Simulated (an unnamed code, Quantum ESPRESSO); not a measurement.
# Work-function anisotropy of V, part 5 of 7

Which face of V holds its electrons most tightly, and does packing explain the order?

Quantum ESPRESSO 7.5; plane-wave DFT, PBE, GBRV ultrasoft pseudopotentials; geometry and cross-check by the unnamed code with PAW datasets.

So far. Step 6 (Potential by pp.x of (110)): On (110) the work function under PBEsol lies +0.09 eV from PBE's. Step 7 (Relaxation with the unnamed code of (100)): The relaxation lowers the energy by 63 meV an atom. Held were the atoms numbered 3; the forces quoted are those on the free ones.

## Step 10: Self-consistent run of (100), PBEsol

Level of this step: plane-wave DFT, PBEsol, GBRV ultrasoft pseudopotentials (Quantum ESPRESSO 7.5).

Contents of 100.pbesol.in:

```
&control
  prefix = '100.pbesol'
  outdir = './out'
  pseudo_dir = './pseudo'
  calculation = 'scf'
  tprnfor = .true.
/
&system
  ibrav = 0
  nat = 5
  ntyp = 1
  ecutwfc = 40
  ecutrho = 200
  occupations = 'smearing'
  smearing = 'mv'
  degauss = 0.02
/
&electrons
  conv_thr = 1e-07
  mixing_beta = 0.4
  electron_maxstep = 120
  mixing_mode = 'local-TF'
/
ATOMIC_SPECIES
  V   50.9415  v_pbesol_v1.4.uspp.F.UPF
CELL_PARAMETERS angstrom
  3.02000000000000 0.00000000000000 0.00000000000000
  0.00000000000000 3.02000000000000 0.00000000000000
  0.00000000000000 0.00000000000000 22.04000000000000
ATOMIC_POSITIONS crystal
  V   0.000000000000 0.000000000000 0.373302587933
  V   0.500000000000 0.500000000000 0.431218101214
  V   0.000000000000 0.000000000000 0.500000000000
  V   0.500000000000 0.500000000000 0.568781891179
  V   0.000000000000 0.000000000000 0.626697415509
K_POINTS automatic
  10 10 1 0 0 0
```

Run with:

```bash
> OMP_NUM_THREADS=1 mpirun -n 4 pw.x -nk 4 -in 100.pbesol.in > 100.pbesol.out
```

Numbers of over 12 decimals in the logs are rounded to 6 here.

Output:

```text
[banner, memory and clock lines left out]
Program PWSCF v.7.5 starts
[...]
Message from routine setup:
[...]
number of electrons       =        65.00
     number of Kohn-Sham states=           40
     kinetic-energy cutoff     =      40.0000  Ry
     charge density cutoff     =     200.0000  Ry
[...]
number of k points=    21  Marzari-Vanderbilt smearing, width (Ry)=  0.0200
[...]
Dense  grid:    64783 G-vectors     FFT dimensions: (  25,  25, 192)
[...]
negative rho (up, down):  4.798E-03 0.000E+00
     Starting wfcs are   50 randomized atomic wfcs
[...]
negative rho (up, down):  5.947E-03 0.000E+00
[...]
estimated scf accuracy    <       6.15834124 Ry
[...]
negative rho (up, down):  6.137E-03 0.000E+00
[...]
estimated scf accuracy    <       1.05893127 Ry
[...]
negative rho (up, down):  6.440E-03 0.000E+00
[...]
estimated scf accuracy    <       0.66844475 Ry
[...]
negative rho (up, down):  6.572E-03 0.000E+00
[...]
estimated scf accuracy    <       0.42283441 Ry
[...]
negative rho (up, down):  5.696E-03 0.000E+00
[...]
estimated scf accuracy    <       0.11614282 Ry
[...]
negative rho (up, down):  5.805E-03 0.000E+00
[...]
estimated scf accuracy    <       0.43384449 Ry
[...]
negative rho (up, down):  5.911E-03 0.000E+00
[...]
estimated scf accuracy    <       0.24218585 Ry
[...]
negative rho (up, down):  6.433E-03 0.000E+00
[...]
estimated scf accuracy    <       0.42208604 Ry
[...]
negative rho (up, down):  6.174E-03 0.000E+00
[...]
estimated scf accuracy    <       0.04104651 Ry
[...]
negative rho (up, down):  3.597E-02 0.000E+00
[...]
estimated scf accuracy    <       0.08920820 Ry
[...]
negative rho (up, down):  3.065E-02 0.000E+00
[...]
estimated scf accuracy    <       0.05654275 Ry
[...]
negative rho (up, down):  3.178E-02 0.000E+00
[...]
estimated scf accuracy    <       0.02294314 Ry
[...]
negative rho (up, down):  3.112E-02 0.000E+00
[...]
estimated scf accuracy    <       0.03687223 Ry
[...]
negative rho (up, down):  3.541E-02 0.000E+00
[...]
estimated scf accuracy    <       0.01340706 Ry
[...]
negative rho (up, down):  1.600E-02 0.000E+00
[...]
estimated scf accuracy    <       0.02564328 Ry
[...]
negative rho (up, down):  1.615E-02 0.000E+00
[...]
estimated scf accuracy    <       0.01123237 Ry
[...]
negative rho (up, down):  1.174E-02 0.000E+00
[...]
estimated scf accuracy    <       0.01209454 Ry
[...]
negative rho (up, down):  9.762E-03 0.000E+00
[...]
estimated scf accuracy    <       0.00096091 Ry
[...]
negative rho (up, down):  7.172E-03 0.000E+00
[...]
estimated scf accuracy    <       0.00014600 Ry
[...]
negative rho (up, down):  6.543E-03 0.000E+00
[...]
estimated scf accuracy    <       0.00011763 Ry
[...]
negative rho (up, down):  6.530E-03 0.000E+00
[...]
estimated scf accuracy    <       0.00025142 Ry
[...]
negative rho (up, down):  6.530E-03 0.000E+00
[...]
estimated scf accuracy    <       0.00000390 Ry
[...]
negative rho (up, down):  6.541E-03 0.000E+00
[...]
estimated scf accuracy    <       0.00001305 Ry
[...]
negative rho (up, down):  6.557E-03 0.000E+00
[...]
estimated scf accuracy    <       0.00000076 Ry
[...]
negative rho (up, down):  6.553E-03 0.000E+00
[...]
estimated scf accuracy    <       0.00000817 Ry
[...]
negative rho (up, down):  6.548E-03 0.000E+00
[...]
estimated scf accuracy    <       0.00000022 Ry
[...]
negative rho (up, down):  6.548E-03 0.000E+00
[...]
estimated scf accuracy    <       0.00000022 Ry
[...]
negative rho (up, down):  6.551E-03 0.000E+00
[...]
the Fermi energy is     3.1838 ev
!    total energy              =    -724.68367078 Ry
     estimated scf accuracy    <       0.00000002 Ry
     smearing contrib. (-TS)   =       0.00341219 Ry
     internal energy E=F+TS    =    -724.68708296 Ry
[...]
one-electron contribution =   -5462.45577048 Ry
     hartree contribution      =    2729.46658945 Ry
     xc contribution           =     -97.00411684 Ry
     ewald contribution        =    2105.30621490 Ry
     convergence has been achieved in  28 iterations
     negative rho (up, down):  6.551E-03 0.000E+00
[...]
Total force =     0.024243     Total SCF correction =     0.000292
[...]
```

Read from the output:

```
free energy  : -9859.8236 eV
Fermi energy : 3.184 eV
```

## Step 11: Electrostatic potential of (100)

Contents of 100.pbesol.pot.in:

```
&inputpp
  prefix = '100.pbesol'
  outdir = './out'
  filplot = '100.pbesol.pot.dat'
  plot_num = 11
/
```

Run with:

```bash
> OMP_NUM_THREADS=1 mpirun -n 4 pp.x -in 100.pbesol.pot.in > 100.pbesol.pot.out
```

Numbers from this step:

| Item | Value |
| --- | --- |
| work function of the upper face | 3.773 eV |
| slope of the potential above | 5.83e-4 eV/Å |
| upper vacuum line continued to the top atoms, over the Fermi level | 3.770 eV |
| work function of the lower face | 3.773 eV |
| slope of the potential below | -4.41e-4 eV/Å |
| lower vacuum line continued to the bottom atoms, over the Fermi level | 3.771 eV |

On (100) the work function under PBEsol lies +0.08 eV from PBE's.

## Step 12: Geometry from the unnamed code of (111)

Level of this step: plane-wave DFT, PBE, unnamed-code PAW (unnamed code).

System of this step: V(111), 9 layers. The cell holds 9 atoms: 9 V. Cell: a = 4.271 Å, b = 4.271 Å, c = 22.974 Å, α = 90.0°, β = 90.0°, γ = 60.0°. It derives from V. Vacuum lies along c.

Contents of input.yaml:

```yaml
crystal:
  lattice:
    - [4.2709249584, 0.0, 0.0]
    - [2.1354624792, 3.6987295116, 0.0]
    - [0.0, 0.0, 22.9743912518]
  atoms:
    - { symbol: V, position: [0.3333333333, 0.3333333333, 0.3482137965] }
    - { symbol: V, position: [0.6666666667, 0.6666666667, 0.3861603474] }
    - { symbol: V, position: [0.0, 0.0, 0.4241068982] }
    - { symbol: V, position: [0.3333333333, 0.3333333333, 0.4620534491] }
    - { symbol: V, position: [0.6666666667, 0.6666666667, 0.5] }
    - { symbol: V, position: [0.0, 0.0, 0.5379465509] }
    - { symbol: V, position: [0.3333333333, 0.3333333333, 0.5758931018] }
    - { symbol: V, position: [0.6666666667, 0.6666666667, 0.6138396526] }
    - { symbol: V, position: [0.0, 0.0, 0.6517862035] }
kpoints:
  mp_grid: { grid: [6, 6, 1] }
hamiltonian:
  xc: pbe
scf:
  occupations: { method: fermi_dirac, width: 0.1 }
  convergence: { dr2_threshold: 1.0e-08 }
efield:
  axis: 3
  dipole_correction: true
  ramp_position: 0.97
  ramp_width: 0.04
relax:
  f_tol: 0.01
  constraints: [{ sites: [2, 3, 4, 5, 6] }]
output:
  write_potential: true
  write_density: true
  volumetric_format: npy
```

Run with:

```bash
> dft run input.yaml --threads 4 --pin off --max-ram 8192MiB --backend cpu --events-out ev --progress --plain --runs-dir out
```

Output:

```text
[...]
Crystal: 9 atoms, lattice volume = 362.926 Å³
Basis set: ecut = 420 eV, 7043 PW (Γ), exchange–correlation on 60×60×320 points (8 copies of the dense FFT grid, shifted against one another)
Bands: 71, of which v1, the nominal top of the filled ones, is band 59 counted from 1 (58 counted from 0)
Symmetry: 6 space group operations
k-points: 7 of 36 (time reversal used)
[...]
SCF iter   1: F=—  HF=-26205.995312 eV  |F-HF|=—  |Δ(HF+E_count)|=         —  Δρ=1.34e-2  dr2=2.56e0  ethr=1.77e-3  p=-0.001 e·Å  D=-3.30e-4 V/Å  ΔV_dip=0.01 eV  dr2_dipole=5.04e-4  V_vac-E_F(+/−)=3.58/3.57 eV  ⟨swp⟩=8.3  Hψ=2080  notcnv=0
[...]
SCF iter   9: F=-26205.933881 eV  HF=-26205.933881 eV  |F-HF|=8.40e-10  |Δ(HF+E_count)|=   1.49e-7  Δρ=1.24e-6  dr2=8.42e-9  ethr=8.55e-12  p=-0.000 e·Å  D=-1.20e-7 V/Å  ΔV_dip=0.00 eV  dr2_dipole=7.47e-12  V_vac-E_F(+/−)=3.48/3.48 eV  ⟨swp⟩=11.0  Hψ=3467  notcnv=0
SCF 1 converged in 9 iterations: F = -26205.933881 eV  dr2 = 8.42e-9
[...]
relax step   1: F+E_penalty+E_count = -26205.93388089 eV  Δ(F+E_penalty+E_count) = +0.000e0 eV  max|allowed force component| = 1.503e0 eV/Å  Δτ_max = 0.0000 Å  (9 SCF iters, accepted)
[...]
SCF iter   1: F=—  HF=-26206.784794 eV  |F-HF|=—  |Δ(HF+E_count)|=         —  Δρ=2.16e-2  dr2=8.36e0  ethr=3.10e-3  p=0.000 e·Å  D=1.26e-6 V/Å  ΔV_dip=-0.00 eV  dr2_dipole=1.62e-10  V_vac-E_F(+/−)=3.57/3.57 eV  ⟨swp⟩=4.9  Hψ=1153  notcnv=0
[...]
SCF iter  11: F=-26206.491372 eV  HF=-26206.491372 eV  |F-HF|=1.84e-8  |Δ(HF+E_count)|=   1.22e-7  Δρ=1.13e-6  dr2=5.47e-9  ethr=8.55e-12  p=0.000 e·Å  D=1.48e-6 V/Å  ΔV_dip=-0.00 eV  dr2_dipole=6.87e-12  V_vac-E_F(+/−)=3.65/3.65 eV  ⟨swp⟩=10.6  Hψ=3350  notcnv=0
SCF 2 converged in 11 iterations: F = -26206.491372 eV  dr2 = 5.47e-9
[...]
relax step   2: F+E_penalty+E_count = -26206.49137164 eV  Δ(F+E_penalty+E_count) = -5.575e-1 eV  max|allowed force component| = 7.699e-1 eV/Å  Δτ_max = 0.1953 Å  (11 SCF iters, accepted)
SCF iter   1: F=—  HF=-26206.987192 eV  |F-HF|=—  |Δ(HF+E_count)|=         —  Δρ=2.36e-2  dr2=8.99e0  ethr=3.10e-3  p=0.000 e·Å  D=1.34e-6 V/Å  ΔV_dip=-0.00 eV  dr2_dipole=9.36e-9  V_vac-E_F(+/−)=3.76/3.76 eV  ⟨swp⟩=5.0  Hψ=1151  notcnv=0
[...]
SCF iter  11: F=-26206.655724 eV  HF=-26206.655724 eV  |F-HF|=7.23e-9  |Δ(HF+E_count)|=   5.97e-8  Δρ=1.02e-6  dr2=5.56e-9  ethr=8.55e-12  p=0.000 e·Å  D=1.52e-6 V/Å  ΔV_dip=-0.00 eV  dr2_dipole=2.94e-11  V_vac-E_F(+/−)=3.80/3.80 eV  ⟨swp⟩=10.4  Hψ=3326  notcnv=0
SCF 3 converged in 11 iterations: F = -26206.655724 eV  dr2 = 5.56e-9
[...]
relax step   3: F+E_penalty+E_count = -26206.65572410 eV  Δ(F+E_penalty+E_count) = -1.644e-1 eV  max|allowed force component| = 2.302e-1 eV/Å  Δτ_max = 0.1675 Å  (11 SCF iters, accepted)
[...]
relax step   4: F+E_penalty+E_count = -26206.66228364 eV  Δ(F+E_penalty+E_count) = -6.560e-3 eV  max|allowed force component| = 1.383e-2 eV/Å  Δτ_max = 0.0278 Å  (10 SCF iters, accepted)
SCF iter   1: F=—  HF=-26206.662687 eV  |F-HF|=—  |Δ(HF+E_count)|=         —  Δρ=3.08e-4  dr2=1.25e-3  ethr=5.08e-6  p=0.000 e·Å  D=1.27e-6 V/Å  ΔV_dip=-0.00 eV  dr2_dipole=4.32e-11  V_vac-E_F(+/−)=3.76/3.76 eV  ⟨swp⟩=2.0  Hψ=704  notcnv=0
[...]
SCF iter   7: F=-26206.662312 eV  HF=-26206.662312 eV  |F-HF|=3.11e-9  |Δ(HF+E_count)|=   1.22e-8  Δρ=6.11e-7  dr2=1.91e-9  ethr=8.55e-12  p=0.000 e·Å  D=1.38e-6 V/Å  ΔV_dip=-0.00 eV  dr2_dipole=1.51e-13  V_vac-E_F(+/−)=3.76/3.76 eV  ⟨swp⟩=7.9  Hψ=3055  notcnv=0
SCF 5 converged in 7 iterations: F = -26206.662312 eV  dr2 = 1.91e-9
relax step   5: F+E_penalty+E_count = -26206.66231200 eV  Δ(F+E_penalty+E_count) = -2.836e-5 eV  max|allowed force component| = 3.388e-4 eV/Å  Δτ_max = 0.0019 Å  (7 SCF iters, accepted)
[...]
SCF converged after 7 iterations
Free energy (F): -26206.662312 eV
[...]
Internal energy: -26206.211084 eV  (E = F + TS)
E sigma→0 (E₀):  -26206.436698 eV
Entropy (-TS):   -0.451228 eV (-50.136 meV/atom)
Fermi energy:    3.164104 eV
Dipole field:    D = 0.000002 V/Å  (p = 0.000004 e·Å, saw-weighted, corrected)
Work function:   Φ+ = 3.7642 eV   Φ− = 3.7643 eV
[...]
--- Forces (eV/Å), atoms counted from 1 ---
  atom   1  V      0.00000000     0.00000000     0.00013580
  atom   2  V     -0.00000000    -0.00000000    -0.00033881
  atom   3  V     -0.00000000    -0.00000000    -0.15170314
  atom   4  V      0.00000000     0.00000000     0.18804815
  atom   5  V     -0.00000000     0.00000000     0.00000024
  atom   6  V     -0.00000000     0.00000000    -0.18804772
  atom   7  V      0.00000000     0.00000000     0.15170371
  atom   8  V      0.00000000     0.00000000     0.00033805
  atom   9  V     -0.00000000    -0.00000000    -0.00013717
  max |Σ_I F_I| component: 8.94e-7 eV/Å
--- Band table (eV; the first three rows and the last of 7) ---
  k-point 0: bands = [... 55 lower, 2.5374, 2.5374, 2.9185, 3.1972, 3.1972, 3.2848, 3.4952, 3.4952, ... 8 higher]
  k-point 1: bands = [... 55 lower, 2.7118, 2.9131, 2.9536, 3.1743, 3.2674, 3.3885, 3.4631, 3.8641, ... 8 higher]
  k-point 2: bands = [... 55 lower, 2.8835, 2.9308, 3.0224, 3.1333, 3.4354, 3.5820, 3.6962, 3.9055, ... 8 higher]
  k-point 6: bands = [... 55 lower, 2.8383, 2.8383, 3.1777, 3.1777, 3.2758, 3.2758, 3.3141, 3.4953, ... 8 higher]
--- Relaxed structure (5 steps of the walk, 5 accepted, 0 SCFs on fresh bases) ---
  F+E_penalty+E_count = -26206.66231200 eV   max|allowed force component| = 3.388e-4 eV/Å
  atoms:
    - { symbol: V, position: [0.333333, 0.333333, 0.362802] }
    - { symbol: V, position: [0.666667, 0.666667, 0.395347] }
    - { symbol: V, position: [0.0, 0.0, 0.4241068982] }
    - { symbol: V, position: [0.333333, 0.333333, 0.4620534491] }
    - { symbol: V, position: [0.666667, 0.666667, 0.5] }
    - { symbol: V, position: [0.0, 0.0, 0.5379465509] }
    - { symbol: V, position: [0.333333, 0.333333, 0.5758931018] }
    - { symbol: V, position: [0.666667, 0.666667, 0.604653] }
    - { symbol: V, position: [1.6767165781141658e-18, -3.3534331562283316e-18, 0.637198] }
```

Wall time 29 s (4 threads); peak memory 0.85 GiB.

Step by step:

```csv
step,energy less that of the first step (eV),largest force component (eV/Å)
1,0.0000,1.5032
2,-0.5575,0.7699
3,-0.7218,0.2302
4,-0.7284,0.0138
5,-0.7284,0.0003
```

Forces are held to the 6 operations that the run works with; a distortion that breaks them can't arise in this run.

The atoms that moved most (Å):

```
atom     dx     dy      dz  length
  V1  0.000  0.000   0.335   0.335
  V9  0.000  0.000  -0.335   0.335
  V2  0.000  0.000   0.211   0.211
  V8  0.000  0.000  -0.211   0.211
```

The relaxation lowers the energy by 81 meV an atom. Held were the atoms numbered 3, 4, 5, 6 and 7; the forces quoted are those on the free ones.

Read from the output:

| Quantity | Value |
| --- | --- |
| free energy | -26206.6623 eV |
| energy at zero smearing | -26206.4367 eV |
| smearing term TS | 0.4512 eV |
| Fermi energy | 3.164 eV |
| symmetry operations | 6 |
| work function of the upper face | 3.764 eV |
| work function of the lower face | 3.764 eV |
| dipole along the normal | 3.54e-6 e·Å |

[end of part 5 of 7]

[Logs are printed without paths, hosts, clocks, repeated set-up lines and the standing remarks that a program may print on its own settings, such as how far it seeks lower states.]

[Hosts, paths, dates, database ids (printed as entryN), source tags and the programs' standing remarks are cut or masked in the printed files.]

[Maps of the electrostatic potential energy from the unnamed code leave out the sawtooth potential of an applied field or a dipole correction, so their vacuum need not be flat; planar profiles and work functions include it.]
